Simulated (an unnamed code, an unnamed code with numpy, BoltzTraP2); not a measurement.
# NaCuBr2 (invented, alpha-NaFeO2 type): deformation potentials from strained cells, part 2 of 2

Wanted: volume and shear deformation potentials of NaCuBr2 (invented, alpha-NaFeO2 type), with elastic constants from the same runs. The cell was relaxed beforehand at this level; its volume lies 6.9 % under that of the starting entry.

unnamed code; DFT PBEsol, scalar-relativistic, plane waves, PAW.

So far. Step 5 (Strained cell: uniform, -0.5 %): The pressure is 0.60 GPa.

## (8) Strained cell: along z, +0.5 %

A stretch along z gives the potentials and stresses for that axis.

The cell differs from the one that the last finished run ended in (a 6.852 → 6.886 Å, b 6.852 → 6.886 Å, c 6.855 → 6.886 Å).

input.yaml

```yaml
crystal:
  lattice:
    - [1.9669105749, 1.1355963499, 6.5002833619]
    - [-1.9669105749, 1.1355963499, 6.5002833619]
    - [0.0, -2.2711926998, 6.5002833619]
  atoms:
    - { symbol: Na, position: [1.0, 0.0, 0.0] }
    - { symbol: Cu, position: [0.5, 0.5, 0.5] }
    - { symbol: Br, position: [0.2385236408, 0.2385236408, 0.2385236408] }
    - { symbol: Br, position: [0.7614763592, 0.7614763592, 0.7614763592] }
kpoints:
  mp_grid: { grid: [6, 6, 6] }
hamiltonian:
  xc: pbesol
scf:
  occupations: { method: gaussian, width: 0.01 }
  n_extra_bands: 8
output:
  forces: true
  stress: true
  eigenvalues: true
  eigenstates: { kpoints: [[0.0, 0.0, 0.0], [0.5, 0.5, 0.5]] }
  write_potential: true
  volumetric_format: npy
relax:
  adjacent_minimum: "off"
  f_tol: 0.002
  max_steps: 30
```

The run is started by

```
dft run input.yaml --threads 2 --pin off --max-ram 5120MiB --backend cpu --events-out ev --progress --plain --runs-dir out
```

Numbers of over 12 decimals in the logs are rounded to 6 here.

The log of the run:

```text
[...]
Crystal: 4 atoms, lattice volume = 87.115 Å³
Basis set: ecut = 420 eV, 1725 PW (Γ), FFT grids on a1−a2, a2, −a2+a3, exchange–correlation on 54×96×54 points (8 copies of the dense FFT grid, shifted against one another)
Bands: 29, of which v1, the nominal top of the filled ones, is band 21 counted from 1 (20 counted from 0)
Symmetry: 12 space group operations
[...]
--- Relaxed structure (3 steps of the walk, 3 accepted, 0 SCFs on fresh bases) ---
  F+E_penalty+E_count = -13540.69253970 eV   max|allowed force component| = 5.667e-6 eV/Å
  atoms:
    - { symbol: Na, position: [1.0, 5.551115123125783e-17, 0.0] }
    - { symbol: Cu, position: [0.5, 0.5, 0.5] }
    - { symbol: Br, position: [0.238408, 0.238408, 0.238408] }
    - { symbol: Br, position: [0.761592, 0.761592, 0.761592] }
[key lines of the parts left out:]
SCF converged after 5 iterations
Free energy (F): -13540.692540 eV
Fermi energy:    6.913240 eV
P = ⅓ Tr σ = -0.1714 GPa (-1.714 kbar)
```

It took 6.9 s on 2 threads of Arm Neoverse V2, shared host; peak memory 0.39 GiB.

From the run's Fermi level; bands 1 to 21 are filled. Levels at the listed points:

| k1 | k2 | k3 | band 19 (eV) | band 20 (eV) | band 21 (eV) | band 22 (eV) | band 23 (eV) | band 24 (eV) |
| --- | --- | --- | --- | --- | --- | --- | --- | --- |
| 0 | 0 | 0 | -1.502 | -0.6387 | -0.6387 | 0.5918 | 2.818 | 5.746 |
| 0.5 | 0.5 | 0.5 | -1.506 | -0.5918 | -0.5918 | 2.165 | 2.751 | 4.818 |

## (9) Strained cell: along z, -0.5 %

The opposite sign, so that central differences cancel the even orders.

The cell differs from the one that the last finished run ended in (a 6.886 → 6.825 Å, b 6.886 → 6.825 Å, c 6.886 → 6.825 Å, α 33.2 → 33.5°, β 33.2 → 33.5°, γ 33.2 → 33.5°).

Edit input.yaml of step 8 so:

```diff
@@ -2,5 +2,5 @@
   lattice:
-    - [1.9669105749, 1.1355963499, 6.5002833619]
-    - [-1.9669105749, 1.1355963499, 6.5002833619]
-    - [0.0, -2.2711926998, 6.5002833619]
+    - [1.9669105749, 1.1355963499, 6.4356039255]
+    - [-1.9669105749, 1.1355963499, 6.4356039255]
+    - [0.0, -2.2711926998, 6.4356039255]
   atoms:
```

The log of the run:

```text
[...]
Crystal: 4 atoms, lattice volume = 86.248 Å³
Basis set: ecut = 420 eV, 1701 PW (Γ), FFT grids on a1−a2, a2, −a2+a3, exchange–correlation on 54×96×54 points (8 copies of the dense FFT grid, shifted against one another)
Bands: 29, of which v1, the nominal top of the filled ones, is band 21 counted from 1 (20 counted from 0)
Symmetry: 12 space group operations
[...]
--- Relaxed structure (3 steps of the walk, 3 accepted, 0 SCFs on fresh bases) ---
  F+E_penalty+E_count = -13540.69253505 eV   max|allowed force component| = 5.560e-6 eV/Å
  atoms:
    - { symbol: Na, position: [1.0, 5.551115123125783e-17, 0.0] }
    - { symbol: Cu, position: [0.500000, 0.500000, 0.500000] }
    - { symbol: Br, position: [0.238647, 0.238647, 0.238647] }
    - { symbol: Br, position: [0.761353, 0.761353, 0.761353] }
[key lines of the parts left out:]
SCF converged after 5 iterations
Free energy (F): -13540.692535 eV
Fermi energy:    7.033907 eV
P = ⅓ Tr σ = 0.1910 GPa (1.910 kbar)
```

It took 6.9 s on 2 threads; peak memory 0.39 GiB; 13 s of CPU time.

From the run's Fermi level; bands 1 to 21 are filled. Levels at the listed points:

| k1 | k2 | k3 | band 19 (eV) | band 20 (eV) | band 21 (eV) | band 22 (eV) | band 23 (eV) | band 24 (eV) |
| --- | --- | --- | --- | --- | --- | --- | --- | --- |
| 0 | 0 | 0 | -1.533 | -0.6621 | -0.6621 | 0.6118 | 2.776 | 5.688 |
| 0.5 | 0.5 | 0.5 | -1.54 | -0.6118 | -0.6118 | 2.178 | 2.757 | 4.906 |

## (10) Deformation potentials

Levels of different cells share no zero. Differences between bands need none; single edges are taken against a deep semicore band.

This step: DFT PBEsol, scalar-relativistic, plane waves, PAW (unnamed code with numpy post-processing).

This step gave:

```
modulus for uniform scaling (Voigt)     : 37.9 GPa
conduction volume potential             : -4.882 eV, from the deepest semicore band
valence volume potential                : -1.529 eV, from the deepest semicore band
longitudinal constants                  : 43.9, 43.9, 54.1 GPa, along x, y and z of the run's Cartesian frame, ions relaxed
effective acoustic potentials           : 5.06, 2.3 eV, electrons and holes, as the scattering model takes them: the volume part, with a shear part where a uniaxial potential or b and d were obtained; below cubic symmetry the r.m.s. over the strain directions that were run, each counted once
bulk modulus                            : 37.7 GPa
volume deformation potential of the gap : -3.353 eV, dE_gap/dlnV
pressure coefficient of the gap         : 90.3 meV/GPa
```

Central differences at +-0.005; hydro per unit volume strain; mean over a degenerate set; potential at the nuclei: smooth potential under a Gaussian of 0.2 Å, mean over atoms; neither reference gives absolute potentials. Deformation, by row:

| strain | band | point | kx (Å⁻¹) | ky (Å⁻¹) | kz (Å⁻¹) | dE/d(strain), from the electrostatic potential at the nuclei (eV) | the same from the deepest semicore band (eV) | lowest branch less the mean (eV) | highest branch less the mean (eV) |
| --- | --- | --- | --- | --- | --- | --- | --- | --- | --- |
| hydro | conduction | Γ | 0 | 0 | 0 | - | -4.882 | - | - |
| hydro | valence | T | 0 | 0 | -0.486 | - | -1.529 | 0 | 0 |
| xx | conduction | Γ | 0 | 0 | 0 | - | -4.563 | - | - |
| xx | valence | T | 0 | 0 | -0.486 | - | -1.534 | -2.45 | 2.45 |
| zz | conduction | Γ | 0 | 0 | 0 | - | -5.506 | - | - |
| zz | valence | T | 0 | 0 | -0.486 | - | -1.506 | 0 | 0 |

One per cent more volume, by uniform scaling, moves the gap of 1.20 eV by -34 meV.

## (11) Summary of results

```yaml
modulus_for_uniform_scaling_voigt: 37.9 GPa
conduction_volume_potential: -4.882 eV, from the deepest semicore band
valence_volume_potential: -1.529 eV, from the deepest semicore band
longitudinal_constants: 43.9, 43.9, 54.1 GPa, along x, y and z of the run's Cartesian frame, ions relaxed
effective_acoustic_potentials: 5.06, 2.3 eV, electrons and holes, as the scattering model takes them: the volume part, with a shear part where a uniaxial potential or b and d were obtained; below cubic symmetry the r.m.s. over the strain directions that were run, each counted once
bulk_modulus: 37.7 GPa
volume_deformation_potential_of_the_gap: -3.353 eV, dE_gap/dlnV
pressure_coefficient_of_the_gap: 90.3 meV/GPa
```

In words: The gap changes by -3.35 eV per unit of uniform volume strain, and by 90 meV per GPa of hydrostatic pressure. Uniform shrinking of the cell opens the gap. Differences between bands need no reference. Shifts of a single edge depend on the reference, and the one used here is not absolute. Spin–orbit coupling is left out, which can shift and split bands of the heavier elements. The structure was built on a prototype and is not known to exist; its stability against other structures was not tested. An elastic constant combination is negative: this structure is mechanically unstable.

[Launcher and loader lines and one remark on files are left out of these logs.]

[Logs are printed without paths, hosts, clocks, repeated set-up lines and the standing remarks that a program may print on its own settings, such as how far it seeks lower states.]

[Hosts, paths, dates, database ids (printed as entryN), source tags and the programs' standing remarks are cut or masked in the printed files.]
